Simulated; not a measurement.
Computed results, one entry a study.

```
Phonons of Al2V in the C11b ordering
1.0
     3.01806    0.00000    0.00000
     0.00000    3.01806    0.00000
     1.50903    1.50903    4.76488
V Al
1 2
Direct
  0.00000 0.00000 0.00000
  0.65979 0.65979 0.68042
  0.34021 0.34021 0.31958
# method: DFT PBEsol, scalar-relativistic, plane waves, PAW
# program: unnamed code
# settings of one run: cutoff 420 eV, 8×8×8 k-mesh, Methfessel-Paxton occupations, smearing width 0.2 eV, 2×2×2 q-mesh
# cost: 6 runs, 69 s in all on 4 threads of Arm Neoverse V2, shared host (the runs of this entry)
# notes: The structure was built from a prototype and need not be the compound’s stable phase. This run has no spin polarisation, although V can carry a moment. The program’s warnings: vibrations at or below zero. The structure is a hand-built model. The structure was built by hand as an ordered model, and its stability against other phases was not tested.
# phonon run of the rows without a label of their own: PBEsol, q 2×2×2, k 8×8×8
# softest mode on the q mesh: -218 cm⁻¹ at q = (0.5, 0.5, 0.5)
# highest frequency, solved or plainly interpolated: 379 cm⁻¹
```

[Logs are printed without paths, hosts, clocks, repeated set-up lines and the standing remarks that a program may print on its own settings, such as how far it seeks lower states.]

[Hosts, paths, dates, database ids (printed as entryN), source tags and the programs' standing remarks are cut or masked in the printed files.]
